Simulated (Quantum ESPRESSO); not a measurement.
# Carriers in K3SeF (invented, antiperovskite type), part 2 of 5

Aim: where do the bands of K3SeF (invented, antiperovskite type) have their extrema, how heavy are electrons and holes, and what Seebeck coefficient follows?

Quantum ESPRESSO 7.5; DFT PBE, scalar-relativistic, plane waves, GBRV ultrasoft pseudopotentials.

So far, gap on the ground-state mesh (eV): step 2 (a first look on a coarse mesh) 1.70.

## (3) Relaxing the structure

Band edges move by tens of meV for each per cent of volume, so cell and ions are relaxed before anything is read from the bands.

relax.in reads:

```
&CONTROL
  calculation   = 'vc-relax'
  prefix        = 'x'
  outdir        = './tmp'
  pseudo_dir    = './pseudo'
  tprnfor       = .true.
  tstress       = .true.
  forc_conv_thr = 2.0d-05
  etot_conv_thr = 1.0d-07
  nstep         = 40
/
&SYSTEM
  ibrav       = 0
  nat         = 5
  ntyp        = 3
  ecutwfc     = 45.0
  ecutrho     = 270.0
  occupations = 'fixed'
  nbnd        = 22
/
&ELECTRONS
  conv_thr         = 1.0d-11
  mixing_beta      = 0.7
  electron_maxstep = 100
/
&IONS
/
&CELL
  press_conv_thr = 0.1
/
ATOMIC_SPECIES
 F      18.9984  F.upf
 Se     78.9710  Se.upf
 K      39.0983  K.upf
CELL_PARAMETERS angstrom
     6.720000000    0.000000000    0.000000000
     0.000000000    6.720000000    0.000000000
     0.000000000    0.000000000    6.720000000
ATOMIC_POSITIONS crystal
 F      0.000000000   0.000000000   0.000000000
 Se     0.500000000   0.500000000   0.500000000
 K      0.500000000   0.500000000   0.000000000
 K      0.500000000   0.000000000   0.500000000
 K      0.000000000   0.500000000   0.500000000
K_POINTS automatic
 4 4 4 0 0 0
```

On the command line:

```
OMP_NUM_THREADS=1 mpirun -n 4 pw.x -nk 4 -in relax.in > relax.out
```

Output:

```text
[banner, memory and clock lines left out]
Program PWSCF v.7.5

     Message from routine setup:
     using ibrav=0 with symmetry is DISCOURAGED, use correct ibrav instead

     G-vector sticks info

     bravais-lattice index     =            0
     lattice parameter (alat)  =      12.6990  a.u.
     unit-cell volume          =    2047.8796 (a.u.)^3
     number of atoms/cell      =            5
     number of atomic types    =            3
     number of electrons       =        40.00
     number of Kohn-Sham states=           22
     kinetic-energy cutoff     =      45.0000  Ry
     charge density cutoff     =     270.0000  Ry
     scf convergence threshold =      1.0E-11
     mixing beta               =       0.7000
     number of iterations used =            8  plain     mixing
     energy convergence thresh.=      1.0E-07
     force convergence thresh. =      2.0E-05
     press convergence thresh. =      1.0E-01
     Exchange-correlation=  SLA  PW   PBX  PBC
                           (   1   4   3   4   0   0   0)
     nstep                     =           40

     celldm(1)=  12.698960  celldm(2)=   0.000000  celldm(3)=   0.000000
     celldm(4)=   0.000000  celldm(5)=   0.000000  celldm(6)=   0.000000

     crystal axes: (cart. coord. in units of alat)
               a(1) = (   1.000000   0.000000   0.000000 )
               a(2) = (   0.000000   1.000000   0.000000 )
               a(3) = (   0.000000   0.000000   1.000000 )

     reciprocal axes: (cart. coord. in units 2 pi/alat)
               b(1) = (  1.000000  0.000000  0.000000 )
               b(2) = (  0.000000  1.000000  0.000000 )
               b(3) = (  0.000000  0.000000  1.000000 )

     PseudoPot. # 1 for F  read from file:
     ./pseudo/F.upf
     Pseudo is Ultrasoft, Zval =  7.0
     Using radial grid of  799 points,  4 beta functions with:
                l(1) =   0
                l(2) =   0
                l(3) =   1
                l(4) =   1
     Q(r) pseudized with  8 coefficients,  rinner =    0.950   0.950   0.950

     PseudoPot. # 2 for Se read from file:
     ./pseudo/Se.upf
     Pseudo is Ultrasoft + core correction, Zval =  6.0
     Using radial grid of  877 points,  6 beta functions with:
                l(1) =   0
                l(2) =   0
                l(3) =   1
                l(4) =   1
                l(5) =   2
                l(6) =   2
     Q(r) pseudized with  8 coefficients,  rinner =    1.300   1.300   1.300
                                                       1.300   1.300

     PseudoPot. # 3 for K  read from file:
     ./pseudo/K.upf
     Pseudo is Ultrasoft + core correction, Zval =  9.0
     Using radial grid of  841 points,  6 beta functions with:
                l(1) =   0
                l(2) =   0
                l(3) =   1
                l(4) =   1
                l(5) =   2
                l(6) =   2
     Q(r) pseudized with  6 coefficients,  rinner =    1.500   1.500   1.500
                                                       1.500   1.500

     atomic species   valence    mass     pseudopotential
     F                 7.00    18.99840     F ( 1.00)
     Se                6.00    78.97100     Se( 1.00)
     K                 9.00    39.09830     K ( 1.00)

     48 Sym. Ops., with inversion, found

   Cartesian axes

     site n.     atom                  positions (alat units)
         1        F      tau(   1) = (   0.0000000   0.0000000   0.0000000  )
         2        Se     tau(   2) = (   0.5000000   0.5000000   0.5000000  )
         3        K      tau(   3) = (   0.5000000   0.5000000   0.0000000  )
         4        K      tau(   4) = (   0.5000000   0.0000000   0.5000000  )
         5        K      tau(   5) = (   0.0000000   0.5000000   0.5000000  )

     number of k points=    10
                       cart. coord. in units 2pi/alat
        k(    1) = (   0.0000000   0.0000000   0.0000000), wk =   0.0312500
        k(    2) = (   0.0000000   0.0000000   0.2500000), wk =   0.1875000
        k(    3) = (   0.0000000   0.0000000  -0.5000000), wk =   0.0937500
        k(    4) = (   0.0000000   0.2500000   0.2500000), wk =   0.3750000
        k(    5) = (   0.0000000   0.2500000  -0.5000000), wk =   0.3750000
        k(    6) = (   0.0000000  -0.5000000  -0.5000000), wk =   0.0937500
        k(    7) = (   0.2500000   0.2500000   0.2500000), wk =   0.2500000
        k(    8) = (   0.2500000   0.2500000  -0.5000000), wk =   0.3750000
        k(    9) = (   0.2500000  -0.5000000  -0.5000000), wk =   0.1875000
        k(   10) = (  -0.5000000  -0.5000000  -0.5000000), wk =   0.0312500

     Dense  grid:   153411 G-vectors     FFT dimensions: (  72,  72,  72)

     Smooth grid:    83599 G-vectors     FFT dimensions: (  60,  60,  60)

     Initial potential from superposition of free atoms

     starting charge      38.4897, renormalised to      40.0000
     Starting wfcs are   32 randomized atomic wfcs

     per-process dynamical memory:   118.2 Mb

     Self-consistent Calculation

     iteration #  1     ecut=    45.00 Ry     beta= 0.70
     Davidson diagonalization with overlap
     ethr =  1.00E-02,  avg # of iterations =  2.0

     total energy              =    -263.15096556 Ry
     estimated scf accuracy    <       0.73368653 Ry

     iteration #  2     ecut=    45.00 Ry     beta= 0.70
     Davidson diagonalization with overlap
     ethr =  1.83E-03,  avg # of iterations =  5.0

     total energy              =    -263.29781982 Ry
     estimated scf accuracy    <       0.68011575 Ry

     iteration #  3     ecut=    45.00 Ry     beta= 0.70
     Davidson diagonalization with overlap
     ethr =  1.70E-03,  avg # of iterations =  2.2

     total energy              =    -263.43636900 Ry
     estimated scf accuracy    <       0.05784292 Ry

     iteration #  4     ecut=    45.00 Ry     beta= 0.70
     Davidson diagonalization with overlap
     ethr =  1.45E-04,  avg # of iterations =  6.4

     total energy              =    -263.47365709 Ry
     estimated scf accuracy    <       0.02712946 Ry

     iteration #  5     ecut=    45.00 Ry     beta= 0.70
     Davidson diagonalization with overlap
     ethr =  6.78E-05,  avg # of iterations =  2.0

     total energy              =    -263.47476569 Ry
     estimated scf accuracy    <       0.00546739 Ry

     iteration #  6     ecut=    45.00 Ry     beta= 0.70
     Davidson diagonalization with overlap
     ethr =  1.37E-05,  avg # of iterations =  6.9

     total energy              =    -263.47781274 Ry
     estimated scf accuracy    <       0.00344022 Ry

     iteration #  7     ecut=    45.00 Ry     beta= 0.70
     Davidson diagonalization with overlap
[...]
l(5) =   2
                l(6) =   2
     Q(r) pseudized with  8 coefficients,  rinner =    1.300   1.300   1.300
                                                       1.300   1.300

     PseudoPot. # 3 for K  read from file:
     ./pseudo/K.upf
     Pseudo is Ultrasoft + core correction, Zval =  9.0
     Using radial grid of  841 points,  6 beta functions with:
                l(1) =   0
                l(2) =   0
                l(3) =   1
                l(4) =   1
                l(5) =   2
                l(6) =   2
     Q(r) pseudized with  6 coefficients,  rinner =    1.500   1.500   1.500
                                                       1.500   1.500

     atomic species   valence    mass     pseudopotential
     F                 7.00    18.99840     F ( 1.00)
     Se                6.00    78.97100     Se( 1.00)
     K                 9.00    39.09830     K ( 1.00)

     48 Sym. Ops., with inversion, found

   Cartesian axes

     site n.     atom                  positions (alat units)
         1        F      tau(   1) = (   0.0000000   0.0000000   0.0000000  )
         2        Se     tau(   2) = (   0.4592666   0.4592666   0.4592666  )
         3        K      tau(   3) = (   0.4592666   0.4592666   0.0000000  )
         4        K      tau(   4) = (   0.4592666   0.0000000   0.4592666  )
         5        K      tau(   5) = (   0.0000000   0.4592666   0.4592666  )

     number of k points=    10
                       cart. coord. in units 2pi/alat
        k(    1) = (   0.0000000   0.0000000   0.0000000), wk =   0.0312500
        k(    2) = (   0.0000000   0.0000000   0.2721731), wk =   0.1875000
        k(    3) = (   0.0000000   0.0000000  -0.5443461), wk =   0.0937500
        k(    4) = (   0.0000000   0.2721731   0.2721731), wk =   0.3750000
        k(    5) = (   0.0000000   0.2721731  -0.5443461), wk =   0.3750000
        k(    6) = (   0.0000000  -0.5443461  -0.5443461), wk =   0.0937500
        k(    7) = (   0.2721731   0.2721731   0.2721731), wk =   0.2500000
        k(    8) = (   0.2721731   0.2721731  -0.5443461), wk =   0.3750000
        k(    9) = (   0.2721731  -0.5443461  -0.5443461), wk =   0.1875000
        k(   10) = (  -0.5443461  -0.5443461  -0.5443461), wk =   0.0312500

     Dense  grid:   119009 G-vectors     FFT dimensions: (  64,  64,  64)

     Smooth grid:    64589 G-vectors     FFT dimensions: (  50,  50,  50)

     Initial potential from superposition of free atoms

     starting charge      38.4897, renormalised to      40.0000
     Starting wfcs are   32 randomized atomic wfcs

     per-process dynamical memory:   114.1 Mb

     Self-consistent Calculation

[...]
c_bands:  1 eigenvalues not converged
     c_bands:  1 eigenvalues not converged
     c_bands:  2 eigenvalues not converged
[...]
total energy              =    -263.50830187 Ry
[...]
iteration # 14     ecut=    45.00 Ry     beta= 0.70
     Davidson diagonalization with overlap
     ethr =  3.30E-13,  avg # of iterations =  2.0

     total energy              =    -263.50830187 Ry
     estimated scf accuracy    <          1.2E-10 Ry

     iteration # 15     ecut=    45.00 Ry     beta= 0.70
     Davidson diagonalization with overlap
     ethr =  2.89E-13,  avg # of iterations =  4.0

     total energy              =    -263.50830187 Ry
     estimated scf accuracy    <          8.7E-12 Ry

     iteration # 16     ecut=    45.00 Ry     beta= 0.70
     Davidson diagonalization with overlap
     ethr =  1.00E-13,  avg # of iterations =  2.0

     total energy              =    -263.50830187 Ry
     estimated scf accuracy    <          3.0E-13 Ry

     iteration # 17     ecut=    45.00 Ry     beta= 0.70
     Davidson diagonalization with overlap
     ethr =  1.00E-13,  avg # of iterations =  4.0

     total energy              =    -263.50830187 Ry
     estimated scf accuracy    <          4.1E-11 Ry

     iteration # 18     ecut=    45.00 Ry     beta= 0.70
     Davidson diagonalization with overlap
     ethr =  1.00E-13,  avg # of iterations =  2.6

     total energy              =    -263.50830187 Ry
     estimated scf accuracy    <          6.2E-12 Ry

     iteration # 19     ecut=    45.00 Ry     beta= 0.70
     Davidson diagonalization with overlap
     ethr =  1.00E-13,  avg # of iterations =  1.3

     total energy              =    -263.50830187 Ry
     estimated scf accuracy    <          1.6E-12 Ry

     iteration # 20     ecut=    45.00 Ry     beta= 0.70
     Davidson diagonalization with overlap
     ethr =  1.00E-13,  avg # of iterations =  1.0

     total energy              =    -263.50830187 Ry
     estimated scf accuracy    <          6.6E-13 Ry

     iteration # 21     ecut=    45.00 Ry     beta= 0.70
     Davidson diagonalization with overlap
     ethr =  1.00E-13,  avg # of iterations =  1.0

     End of self-consistent calculation

          k = 0.0000 0.0000 0.0000 (  8217 PWs)   bands (ev):

[...]
k = 0.0000 0.0000 0.2722 (  8121 PWs)   bands (ev):

[...]
k = 0.0000 0.0000-0.5443 (  8008 PWs)   bands (ev):

[...]
k = 0.0000 0.2722 0.2722 (  8118 PWs)   bands (ev):

[...]
k = 0.0000 0.2722-0.5443 (  8098 PWs)   bands (ev):

[...]
k = 0.0000-0.5443-0.5443 (  8068 PWs)   bands (ev):

[...]
-0.0966  -0.0652  -0.0652   0.1892   4.1769   4.5927

          k = 0.2722 0.2722 0.2722 (  8069 PWs)   bands (ev):

   -29.5090 -29.5031 -29.5031 -18.4084 -13.1064 -13.0777 -13.0777 -13.0557
   -13.0437 -13.0437 -13.0351 -12.8855 -12.8855  -9.6811  -0.2158  -0.1947
    -0.1947  -0.0352  -0.0228  -0.0228   3.3282   4.8535

          k = 0.2722 0.2722-0.5443 (  8068 PWs)   bands (ev):

   -29.5070 -29.5050 -29.5031 -18.4083 -13.1282 -13.0883 -13.0842 -13.0752
   -13.0415 -13.0331 -13.0292 -12.8875 -12.8718  -9.6019  -0.4543  -0.2492
    -0.1300  -0.1097  -0.0796  -0.0198   4.0373   4.1375

          k = 0.2722-0.5443-0.5443 (  8096 PWs)   bands (ev):

   -29.5050 -29.5050 -29.5050 -18.4083 -13.1719 -13.0977 -13.0863 -13.0863
   -13.0312 -13.0312 -13.0199 -12.8829 -12.8572  -9.5250  -0.4689  -0.4689
    -0.1554  -0.1095  -0.0935  -0.0935   4.3829   4.7078

          k =-0.5443-0.5443-0.5443 (  8144 PWs)   bands (ev):

   -29.5050 -29.5050 -29.5050 -18.4083 -13.2201 -13.0977 -13.0977 -13.0977
   -13.0200 -13.0200 -13.0200 -12.8572 -12.8572  -9.4503  -0.4578  -0.4578
    -0.4578  -0.1221  -0.1221  -0.1221   4.9020   4.9020

     highest occupied, lowest unoccupied level (ev):     0.3151    2.2173

!    total energy              =    -263.50830187 Ry
     estimated scf accuracy    <          4.4E-14 Ry

     The total energy is the sum of the following terms:
     one-electron contribution =    -149.67329117 Ry
     hartree contribution      =      83.88580151 Ry
     xc contribution           =     -66.34887905 Ry
     ewald contribution        =    -131.37193316 Ry

     convergence has been achieved in  21 iterations

     Forces acting on atoms (cartesian axes, Ry/au):

     atom    1 type  1   force =     0.00000000    0.00000000    0.00000000
     atom    2 type  2   force =     0.00000000    0.00000000    0.00000000
     atom    3 type  3   force =     0.00000000    0.00000000    0.00000000
     atom    4 type  3   force =     0.00000000    0.00000000    0.00000000
     atom    5 type  3   force =     0.00000000    0.00000000    0.00000000

     Total force =     0.000000     Total SCF correction =     0.000000

     Computing stress (Cartesian axis) and pressure

          total   stress  (Ry/bohr**3)                   (kbar)     P=       -1.27
  -0.00000863   0.00000000   0.00000000           -1.27        0.00        0.00
   0.00000000  -0.00000863   0.00000000            0.00       -1.27        0.00
   0.00000000   0.00000000  -0.00000863            0.00        0.00       -1.27

     XML data file, charge density, pseudopotentials, collected wavefunctions
```

It took 5.1 min on 4 MPI ranks of AMD EPYC 9R14 (Zen 4), shared host; peak memory 0.31 GiB; 20 min of CPU time.

Step by step:

| step | energy less that of the first step (eV) | largest force (eV/Å) | volume (Å³) |
| --- | --- | --- | --- |
| 1 | 0.0000 | 0.0000 | 303.46 |
| 2 | -0.0263 | 0.0000 | 300.90 |
| 3 | -0.0644 | 0.0000 | 297.09 |
| 4 | -0.1187 | 0.0000 | 291.42 |
| 5 | -0.1932 | 0.0000 | 283.07 |
| 6 | -0.2881 | 0.0000 | 270.83 |
| 7 | -0.3879 | 0.0000 | 253.15 |
| 8 | -0.4252 | 0.0000 | 231.21 |
| 9 | -0.4274 | 0.0000 | 235.64 |
| 10 | -0.4275 | 0.0000 | 235.19 |
| 11 | -0.4275 | 0.0000 | 235.18 |
| 12 | -0.4132 | 0.0000 | 235.18 |

| conventional cell, symmetrised | before | after | change |
| --- | --- | --- | --- |
| a (Å) | 6.720 | 6.173 | -8.1 % |
| b (Å) | 6.720 | 6.173 | -8.1 % |
| c (Å) | 6.720 | 6.173 | -8.1 % |
| volume (Å³/atom) | 60.69 | 47.04 | -22.5 % |

Numbers from this step:

* free energy: -3585.2131 eV
* energy per atom: -717.0426 eV
* volume per atom: 47.04 Å³
* pressure: -0.127 GPa
* gap on the ground-state mesh: 1.902 eV

The cell shrank by 22.5 % in volume.

(Part 2 of 5 ends here.)

[Launcher and loader lines and one remark on files are left out of these logs.]

[Logs are printed without paths, hosts, clocks, repeated set-up lines and the standing remarks that a program may print on its own settings, such as how far it seeks lower states.]

[Hosts, paths, dates, database ids (printed as entryN), source tags and the programs' standing remarks are cut or masked in the printed files.]
